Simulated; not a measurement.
# The 1T-SnS2 bilayer (AA) between two gates

Wanted: Fermi level and gate voltage of the 1T-SnS2 bilayer (AA) as it is charged.

Method: plane-wave DFT, PBEsol-D3(BJ), built-in PAW.

Most raw output is cut from this account.

## Step 1: The starting structure

The cell holds 6 atoms: 4 S and 2 Sn. Cell: a = 3.700 Å, b = 3.700 Å, c = 44.230 Å, α = 90.0°, β = 90.0°, γ = 120.0°. Regions: layer 1: 1T-SnS2, 3 atoms (2 S and 1 Sn); layer 2: 1T-SnS2, 3 atoms (2 S and 1 Sn). Vacuum lies along c.

## Step 2: Relaxation

The starting cell is a guess, so the in-plane lattice and the atoms are relaxed first, with the slab cut off from its images along the normal.

input.yaml

```yaml
crystal:
  lattice:
    - [3.7, 0.0, 0.0]
    - [-1.85, 3.204293994, 0.0]
    - [0.0, 0.0, 44.2303336865]
  atoms:
    - { symbol: S, position: [0.6666666667, 0.3333333333, 0.4250476637] }
    - { symbol: Sn, position: [0.0, 0.0, 0.4455671432] }
    - { symbol: S, position: [0.3333333333, 0.6666666667, 0.4660866225] }
    - { symbol: S, position: [0.6666666667, 0.3333333333, 0.5339133775] }
    - { symbol: Sn, position: [0.0, 0.0, 0.5544328568] }
    - { symbol: S, position: [0.3333333333, 0.6666666667, 0.5749523363] }
  periodic: [true, true, false]
kpoints:
  mp_grid: { grid: [12, 12, 1] }
hamiltonian:
  xc: pbesol
  dispersion: d3bj
scf:
  occupations: { method: fermi_dirac, width: 0.05 }
  convergence: { dr2_threshold: 1.0e-09 }
relax:
  f_tol: 0.004
  max_steps: 90
  cell: {}
output:
  write_potential: true
  write_density: true
  volumetric_format: npy
```

The run is started by

```sh
$ dft run input.yaml --threads 4 --pin off --max-ram 12288MiB --backend cpu --events-out ev --progress --plain --runs-dir out
```

Run time: 80 s. Hardware: 4 threads of Arm Neoverse V1, shared host; peak memory 1 GiB; 5.2 min of CPU time.

Step by step:

```tsv
step	energy less that of the first step (eV)	largest force component (eV/Å)	volume (Å³)
1	0.0000	5.7318	524.39
2	-4.1667	3.1758	542.15
3	-5.8525	1.4026	537.83
4	-6.2614	0.1727	522.96
5	-6.3691	0.1627	516.01
6	-6.4058	0.1134	505.46
7	-6.4091	0.0054	503.14
8	-6.4092	0.0006	502.96
9*	-6.4077	0.0006	502.96
10	-6.4078	0.0011	502.58
11*	-6.4077	0.0011	502.58
```

Relaxation steps marked * repeat the geometry before them on a plane-wave basis chosen anew for their cell, so energy and pressure can jump there.

The run keeps the 12 symmetry operations that it works with, so distortions that break them were not tested.

```tsv
cell as run	before	after	change
a (Å)	3.700	3.622	-2.1 %
b (Å)	3.700	3.622	-2.1 %
```

The atoms that moved most (Å, along periodic axes as changes of fractional coordinates times the final cell, across vacuum about the mean position):

```tsv
atom	dx	dy	dz	length
S6	0.000	0.000	0.953	0.953
S1	0.000	0.000	-0.953	0.953
Sn2	0.000	0.000	-0.382	0.382
Sn5	0.000	0.000	0.382	0.382
S4	0.000	0.000	-0.188	0.188
S3	0.000	0.000	0.188	0.188
```

The relaxed structure:

```cif
data_structure
_symmetry_space_group_name_H-M 'P 1'
_symmetry_Int_Tables_number 1
_cell_length_a 3.6222
_cell_length_b 3.6222
_cell_length_c 44.2303
_cell_angle_alpha 90.000
_cell_angle_beta 90.000
_cell_angle_gamma 120.000
_cell_volume 502.58
loop_
_atom_site_label
_atom_site_type_symbol
_atom_site_fract_x
_atom_site_fract_y
_atom_site_fract_z
_atom_site_occupancy
S1 S 0.66667 0.33333 0.40351 1
Sn2 Sn 0.00000 0.00000 0.43693 1
S3 S 0.33333 0.66667 0.47033 1
S4 S 0.66667 0.33333 0.52967 1
Sn5 Sn 0.00000 0.00000 0.56307 1
S6 S 0.33333 0.66667 0.59649 1
```

The lattice constant a goes from 3.700 to 3.622 Å.

## Step 3: Gated layer, added electrons 0, start network

The slab is cut off from its images along the normal. A charged sheet stands for each gate, the layer takes the opposite charge, and a barrier ahead of the sheet keeps electrons from leaking to it. The uncharged case sets the zero; a dense mesh is needed because few carriers fill a small part of the zone.

The cell differs from the one that the last finished run ended in (c 44.230 → 45.136 Å).

input.yaml

```yaml
crystal:
  lattice:
    - [3.622248657, 0.0, 0.0]
    - [-1.8111243285, 3.1369593558, 0.0]
    - [0.0, 0.0, 45.1359155681]
  atoms:
    - { symbol: S, position: [0.6666666667, 0.3333333333, 0.4054420913] }
    - { symbol: Sn, position: [0.0, 0.0, 0.4381963111] }
    - { symbol: S, position: [0.3333333333, 0.6666666667, 0.4709293043] }
    - { symbol: S, position: [0.6666666667, 0.3333333333, 0.5290706957] }
    - { symbol: Sn, position: [0.0, 0.0, 0.5618036889] }
    - { symbol: S, position: [0.3333333333, 0.6666666667, 0.5945579087] }
  periodic: [true, true, false]
  symmetry: { detect: true }
kpoints:
  mp_grid: { grid: [48, 48, 1] }
  band_path:
    path: [[0, 0, 0], [0.5, 0, 0], [0.33333333, 0.33333333, 0], [0, 0, 0]]
    npoints: 16
hamiltonian:
  xc: pbesol
  dispersion: d3bj
scf:
  occupations: { method: fermi_dirac, width: 0.02585 }
  convergence: { dr2_threshold: 1.0e-10 }
output:
  forces: true
  eigenvalues: true
  dos: { projected: true, e_range: [-3, 3], de: 0.01 }
  write_potential: true
  write_density: true
  volumetric_format: npy
  elf: true
external_charges:
  - { charge: 0, barrier: 10, axis: 3, height: 31.336, sigma: 0.25 }
  - { charge: 0, barrier: 10, axis: 3, height: 13.8, sigma: 0.25 }
```

It took 3.1 min on 4 threads; peak memory 2.9 GiB.

Numbers from this step:

```yaml
gap_on_the_k_mesh: 1.436 eV
gap_along_the_path: 1.436 eV
smallest_direct_gap_along_the_path: 1.687 eV
gap_the_smaller_of_path_and_mesh: 1.436 eV
potential_beyond_the_upper_barrier_and_gate_less_the_barrier_from_the_fermi_level: 5.884 eV
```

Running mean over a fixed 2.7 Å (it still follows the layers) of the planar mean; beyond a gate it holds the 10 eV model barrier. The electron's electrostatic potential energy less the Fermi level by z:

```tsv
z (Å)	electron's electrostatic potential energy less the Fermi level (eV)
4	15.9
5	15.9
6	15.9
7	15.9
8	15.9
9	15.9
10	15.9
11	15.9
12	15.9
13	13.9
14	10.1
15	6.57
16	5.64
17	2.88
18	-1.30
19	-3.94
20	-4.47
21	-2.95
22	-0.400
23	-0.216
24	-2.64
25	-4.42
26	-4.16
27	-1.76
28	2.30
29	5.51
30	6.26
31	9.63
32	13.4
33	15.8
34	15.9
35	15.9
36	15.9
37	15.9
38	15.9
39	15.9
40	15.9
41	15.9
```

The density of states has structure finer than the step of the table below, so its rows give means over 0.1 eV, whole bins alone (the curve runs from -3 to 2.68 eV). Peaks (eV: height): -2.74: 13.1, -1.74: 10.2, -1.36: 16.2, -1.09: 17.5, -0.80: 7.24, 2.07: 6.06, 2.34: 7.05.

Table of density of states by energy, zero at the Fermi level of the run, which the smearing sets inside the gap; means over each step:

```tsv
energy (eV)	density of states (states/eV a cell)
-2.9	3.56
-2.8	4.43
-2.7	5.45
-2.6	2.94
-2.5	2.66
-2.4	3.37
-2.3	3.36
-2.2	3.80
-2.1	3.83
-2.0	3.15
-1.9	3.71
-1.8	8.21
-1.7	7.83
-1.6	3.65
-1.5	2.77
-1.4	5.86
-1.3	10.5
-1.2	7.63
-1.1	12.1
-1.0	6.24
-0.9	5.49
-0.8	5.50
-0.7	0.228
-0.6	0
-0.5	0
-0.4	0
-0.3	0
-0.2	0
-0.1	0
0.0	0
0.1	0
0.2	0
0.3	0
0.4	0
0.5	0
0.6	0
0.7	0.384
0.8	0.736
0.9	1.11
1.0	1.53
1.1	1.61
1.2	1.74
1.3	1.92
1.4	3.04
1.5	3.71
1.6	2.74
1.7	2.50
1.8	2.48
1.9	2.63
2.0	3.24
2.1	4.64
2.2	2.31
2.3	3.15
2.4	0.329
2.5	0
```

Projected DOS per atom over height of the atomic layer and energy from the Fermi level. Layers: S Sn S S Sn S from below.

Ten even steps from '_' (0.00 states/eV) to '@' (2.17 states/eV), each cell a mean:
```
____________
............
::--::::--::
..::....::..
::::::::::::
............
__..____..__
____________
____________
____________
____________
____________
____________
==__++++__==
@@__@@@@__@@
%%__@@@@__%%
==__----__==
%%__++++__%%
==__----__==
--__::::__--
--..----..--
--..----..--
```
Columns: height of the atomic layer (Å) from 18.3 to 26.8 (not evenly spaced); rows upwards: energy from the Fermi level (eV) from -2.98 to 2.67.

The electronic bands at the labelled points (eV, zero at the Fermi level of the run, which the smearing sets inside the gap):

```tsv
point	band 23	band 24	band 25	band 26	band 27	band 28	band 29	band 30
Γ	-1.00	-1.00	-0.88	-0.88	1.49	2.26	2.91	2.97
halfway	-1.82	-1.07	-0.96	-0.82	1.54	2.00	4.01	4.23
M	-1.69	-1.36	-1.31	-0.99	0.69	0.90	3.74	3.83
halfway	-1.91	-1.79	-1.37	-1.10	1.42	1.62	4.59	4.89
K	-2.01	-2.01	-1.19	-1.19	1.39	2.20	4.82	4.82
halfway	-1.87	-1.71	-1.32	-0.79	2.09	2.09	4.66	4.78
Γ	-1.00	-1.00	-0.88	-0.88	1.49	2.26	2.91	2.97
```

Electrostatic potential energy in the ca plane at fractional y = 0.000, with atoms of Sn within 0.2 Å of it. With pseudopotentials it is smooth inside the atoms' cores, unlike the true potential.

Values in eV, 5 rows by 16 columns, each cell a mean:
```
 10  10   9   1   0   0  -1  -7 -12 -14  -4  -1  -2 -14  -6 -14
 10  10   9   1   0   0  -2  -5 -11 -10  -5  -1  -3  -7 -13  -7
 10  10   9   1   0   0  -2  -7  -5  -5  -7  -2  -5  -6  -5  -6
 10  10   9   1   0   0  -1  -5 -15 -13  -4  -1  -3  -9 -17  -8
 10  10   9   1   0   0  -1  -8  -6 -11  -5  -1  -2 -15   3 -15
```
Columns run along c (16.0 Å, from fractional 0.24 to 0.60 of the cell; values clipped at the 3rd and 97th percentile), rows up along a (3.6 Å). Atoms in or near the plane, at fractional coordinates: Sn at (0.44, 0.00), Sn at (0.56, 0.00).

ELF in the ca plane at fractional y = 0.000, with atoms of Sn within 0.2 Å of it. It is the smooth field of the valence electrons, not physical close to the nuclei.

Values, 5 rows by 16 columns, each cell a mean:
```
0.00 0.00 0.00 0.00 0.00 0.01 0.06 0.21 0.16 0.19 0.18 0.03 0.10 0.24 0.11 0.24
0.00 0.00 0.00 0.00 0.00 0.08 0.43 0.59 0.30 0.36 0.58 0.16 0.46 0.50 0.24 0.51
0.00 0.00 0.00 0.00 0.01 0.15 0.64 0.72 0.32 0.41 0.72 0.24 0.61 0.61 0.21 0.62
0.00 0.00 0.00 0.00 0.00 0.05 0.31 0.48 0.28 0.32 0.47 0.12 0.35 0.42 0.24 0.42
0.00 0.00 0.00 0.00 0.00 0.00 0.03 0.17 0.12 0.16 0.13 0.02 0.06 0.22 0.05 0.22
```
Columns run along c (16.0 Å, from fractional 0.24 to 0.60 of the cell), rows up along a (3.6 Å). Atoms in or near the plane, at fractional coordinates: Sn at (0.44, 0.00), Sn at (0.56, 0.00).

Valence density in the ca plane at fractional y = 0.000, with atoms of Sn within 0.2 Å of it. It is the smooth field of the valence electrons, not physical close to the nuclei.

Ten steps, logarithmic in the rise over the least value, from '0' (0 e/Å³) to '9' (14 e/Å³), each cell a mean:
```
00000000000000000000125898521000000124798631
00000000000000000001123565321100000122465421
00000000000000000011222222222110011222222222
00000000000000000012222111222211012222111222
00000000000000000012222111222211112222111222
00000000000000000012222222222210011222222222
00000000000000000001122343221100001122343322
00000000000000000000124676421000000113677521
00000000000000000000125898521000000124799731
```
Columns run along c (16.0 Å, from fractional 0.24 to 0.60 of the cell), rows up along a (3.6 Å). Atoms in or near the plane, at fractional coordinates: Sn at (0.44, 0.00), Sn at (0.56, 0.00).

The gap, the smaller of path and mesh, is 1.436 eV.

## Step 4: Gated layer, added electrons 1×10¹³ per cm², start atoms

input.yaml, the sections that differ from step 3:

```yaml
total_charge: -0.011362
kpoints:
  mp_grid: { grid: [48, 48, 1] }
output:
  forces: true
  eigenvalues: true
  write_potential: true
  write_density: true
  volumetric_format: npy
external_charges:
  - { charge: 0, barrier: 10, axis: 3, height: 31.336, sigma: 0.25 }
  - { charge: 0.005681, axis: 3, height: 32.836, sigma: 0.5 }
  - { charge: 0, barrier: 10, axis: 3, height: 13.8, sigma: 0.25 }
  - { charge: 0.005681, axis: 3, height: 12.3, sigma: 0.5 }
# crystal, hamiltonian, scf: as in step 3
```

The job ended after 3 min (4 threads; peak memory 3 GiB; 12 min of CPU time).

This step gave:

```
energy at zero smearing                                                             : -15443.1028 eV
potential beyond the upper barrier and gate, less the barrier, from the Fermi level : 4.742 eV
```

Against the uncharged case this takes +1.14 V.

## Step 5: Gated layer, added electrons -1×10¹³ per cm², start atoms

input.yaml: that of step 4 with these lines changed.

```diff
@@ -14,3 +14,3 @@
   symmetry: { detect: true }
-total_charge: -0.011362
+total_charge: 0.011362
 kpoints:
@@ -31,4 +31,4 @@
   - { charge: 0, barrier: 10, axis: 3, height: 31.336, sigma: 0.25 }
-  - { charge: 0.005681, axis: 3, height: 32.836, sigma: 0.5 }
+  - { charge: -0.005681, axis: 3, height: 32.836, sigma: 0.5 }
   - { charge: 0, barrier: 10, axis: 3, height: 13.8, sigma: 0.25 }
-  - { charge: 0.005681, axis: 3, height: 12.3, sigma: 0.5 }
+  - { charge: -0.005681, axis: 3, height: 12.3, sigma: 0.5 }
```

Elapsed: 2.9 min, on 4 threads; peak memory 2.9 GiB.

Against the uncharged case this takes -1.14 V.

## Step 6: Gated layer, added electrons 3×10¹³ per cm², start atoms

input.yaml: that of step 5 with these lines changed.

```diff
@@ -14,3 +14,3 @@
   symmetry: { detect: true }
-total_charge: 0.011362
+total_charge: -0.034088
 kpoints:
@@ -31,4 +31,4 @@
   - { charge: 0, barrier: 10, axis: 3, height: 31.336, sigma: 0.25 }
-  - { charge: -0.005681, axis: 3, height: 32.836, sigma: 0.5 }
+  - { charge: 0.017044, axis: 3, height: 32.836, sigma: 0.5 }
   - { charge: 0, barrier: 10, axis: 3, height: 13.8, sigma: 0.25 }
-  - { charge: -0.005681, axis: 3, height: 12.3, sigma: 0.5 }
+  - { charge: 0.017044, axis: 3, height: 12.3, sigma: 0.5 }
```

The job ended after 2.9 min (4 threads; peak memory 3 GiB).

Against the uncharged case this takes +2.09 V.

## Step 7: Gated layer, added electrons -3×10¹³ per cm², start atoms

input.yaml: that of step 6 with these lines changed.

```diff
@@ -14,3 +14,3 @@
   symmetry: { detect: true }
-total_charge: -0.034088
+total_charge: 0.034088
 kpoints:
@@ -31,4 +31,4 @@
   - { charge: 0, barrier: 10, axis: 3, height: 31.336, sigma: 0.25 }
-  - { charge: 0.017044, axis: 3, height: 32.836, sigma: 0.5 }
+  - { charge: -0.017044, axis: 3, height: 32.836, sigma: 0.5 }
   - { charge: 0, barrier: 10, axis: 3, height: 13.8, sigma: 0.25 }
-  - { charge: 0.017044, axis: 3, height: 12.3, sigma: 0.5 }
+  - { charge: -0.017044, axis: 3, height: 12.3, sigma: 0.5 }
```

It took 2.9 min on 4 threads; peak memory 2.9 GiB; 11 min of CPU time.

Against the uncharged case this takes -2.08 V.

## Step 8: Gated layer, added electrons 10×10¹³ per cm²

input.yaml, the sections that differ from step 7:

```yaml
total_charge: -0.113628
kpoints:
  mp_grid: { grid: [48, 48, 1] }
  band_path:
    path: [[0, 0, 0], [0.5, 0, 0], [0.33333333, 0.33333333, 0], [0, 0, 0]]
    npoints: 16
output:
  forces: true
  eigenvalues: true
  dos: { projected: true, e_range: [-3, 3], de: 0.01 }
  write_potential: true
  write_density: true
  volumetric_format: npy
  elf: true
external_charges:
  - { charge: 0, barrier: 10, axis: 3, height: 31.336, sigma: 0.25 }
  - { charge: 0.056814, axis: 3, height: 32.836, sigma: 0.5 }
  - { charge: 0, barrier: 10, axis: 3, height: 13.8, sigma: 0.25 }
  - { charge: 0.056814, axis: 3, height: 12.3, sigma: 0.5 }
# crystal, hamiltonian, scf: as in step 7
```

Elapsed: 3.3 min, on 4 threads; peak memory 3 GiB; 13 min of CPU time.

Against the uncharged case this takes +5.33 V.

## Step 9: Gated layer, added electrons -10×10¹³ per cm²

input.yaml: that of step 8 with these lines changed.

```diff
@@ -14,3 +14,3 @@
   symmetry: { detect: true }
-total_charge: -0.113628
+total_charge: 0.113628
 kpoints:
@@ -36,4 +36,4 @@
   - { charge: 0, barrier: 10, axis: 3, height: 31.336, sigma: 0.25 }
-  - { charge: 0.056814, axis: 3, height: 32.836, sigma: 0.5 }
+  - { charge: -0.056814, axis: 3, height: 32.836, sigma: 0.5 }
   - { charge: 0, barrier: 10, axis: 3, height: 13.8, sigma: 0.25 }
-  - { charge: 0.056814, axis: 3, height: 12.3, sigma: 0.5 }
+  - { charge: -0.056814, axis: 3, height: 12.3, sigma: 0.5 }
```

Wall time 3.3 min (4 threads); peak memory 2.9 GiB; 13 min of CPU time.

Against the uncharged case this takes -5.35 V.

## Step 10: The series together

This step: plane-wave DFT, PBEsol-D3(BJ), built-in PAW; charging by gates.

The potential behind each gate is read from every run and counted from the uncharged case.

Voltage on the gate against the layer's Fermi level, from the uncharged case, mean of the two gates. Gate voltage against added electrons:

```tsv
added electrons (10¹³ per cm²)	gate voltage (V)
-10.00	-5.35
-3.00	-2.08
-1.00	-1.14
0.00	0
1.00	1.14
3.00	2.09
10.00	5.33
```

Charge step over voltage step between neighbouring densities. The total capacitance by added electrons:

```tsv
added electrons (10¹³ per cm²)	total capacitance (µF/cm²)
-6.50	3.44
-2.00	3.39
-0.50	1.41
0.50	1.40
2.00	3.37
6.50	3.46
```

By hand: 10¹³ electrons per cm² are 0.001 e/Å², which by Gauss's law end a field of 0.181 V/Å. At 10×10¹³ holes per cm², shared by two gates, the field towards a gate is 0.905 V/Å, which over the 6 Å from the outer atoms would drop 5.43 V; the run needs 5.35 V.

(Continued in part 2 of 2.)

[Logs are printed without paths, hosts, clocks, repeated set-up lines and the standing remarks that a program may print on its own settings, such as how far it seeks lower states.]

[Hosts, paths, dates, database ids (printed as entryN), source tags and the programs' standing remarks are cut or masked in the printed files.]

[Maps of the electrostatic potential energy from the program leave out the sawtooth potential of an applied field or a dipole correction, so their vacuum need not be flat; planar profiles and work functions include it.]

[The density of states shown here was stored with 400 of the rows of the run's finer table, so its peaks can read low, often by over a quarter, or be missed, and its means over a window can be off by a tenth or more.]
